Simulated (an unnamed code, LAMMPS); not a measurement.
**A faulty run on glassy 91GeO2-6Al2O3-3Sc2O3 (mol %) (102 atoms)**

Program: the unnamed code. The cell: 29 Ge, 4 Al, 2 Sc and 67 O.

input.yaml

```yaml
crystal:
  lattice:
    - [11.37571, 0.0, 0.0]
    - [0.0, 11.37571, 0.0]
    - [0.0, 0.0, 11.37571]
  atoms:
    - { symbol: Ge, position: [0.34093, 0.95624, 0.92174] }
    - { symbol: Ge, position: [0.15472, 0.83314, 0.08995] }
    - { symbol: Ge, position: [0.16482, 0.7227, 0.60578] }
    - { symbol: Ge, position: [0.78186, 0.56571, 0.02488] }
    - { symbol: Ge, position: [0.03242, 0.80285, 0.35819] }
    - { symbol: Ge, position: [0.93625, 0.45152, 0.22212] }
    - { symbol: Ge, position: [0.46653, 0.4931, 0.62384] }
    - { symbol: Ge, position: [0.97239, 0.1999, 0.87194] }
    - { symbol: Ge, position: [0.73685, 0.05266, 0.59455] }
    - { symbol: Ge, position: [0.19689, 0.3808, 0.92164] }
    - { symbol: Ge, position: [0.87385, 0.70814, 0.77896] }
    - { symbol: Ge, position: [0.54474, 0.69441, 0.05286] }
    - { symbol: Ge, position: [0.66104, 0.41669, 0.34616] }
    - { symbol: Ge, position: [0.0554, 0.48621, 0.68001] }
    - { symbol: Ge, position: [0.78541, 0.37415, 0.61298] }
    - { symbol: Ge, position: [0.28045, 0.57175, 0.12526] }
    - { symbol: Ge, position: [0.27924, 0.02847, 0.6446] }
    - { symbol: Ge, position: [0.90066, 0.07275, 0.38416] }
    [... 78 atom lines left out ...]
    - { symbol: O, position: [0.22916, 0.46659, 0.03839] }
    - { symbol: O, position: [0.96195, 0.1023, 0.01655] }
    - { symbol: O, position: [0.87381, 0.0012, 0.62938] }
    - { symbol: O, position: [0.72856, 0.8736, 0.25502] }
    - { symbol: O, position: [0.14931, 0.09813, 0.61284] }
    - { symbol: O, position: [0.82693, 0.24245, 0.87625] }
kpoints:
  mp_grid: { grid: [1, 1, 1], kspacing: 0.3 }
hamiltonian:
  xc: pbe
scf:
  occupations: { method: fixed }
  max_iter: 100
output:
  forces: true
```

On the command line:

```sh
> dft run input.yaml --threads 8 --pin off --max-ram 15872MiB --backend cpu --events-out ev --progress --plain --runs-dir out
```

What it wrote:

```text
Error: invalid value for `kpoints.mp_grid.kspacing`: mutually exclusive with `grid` — set one or the other
```

The job ended after 0.04 s (8 threads of Intel Xeon 6975P-C (Granite Rapids), shared host; peak memory 0.1 GiB).

Q: Name the fault and the fix.

Both a k-mesh and a spacing: kpoints.mp_grid.kspacing = 0.3.

The fix is to take out kpoints.mp_grid.kspacing.

The program refused it before any cycle.

[Logs are printed without paths, hosts, clocks, repeated set-up lines and the standing remarks that a program may print on its own settings, such as how far it seeks lower states.]

[Hosts, paths, dates, database ids (printed as entryN), source tags and the programs' standing remarks are cut or masked in the printed files.]
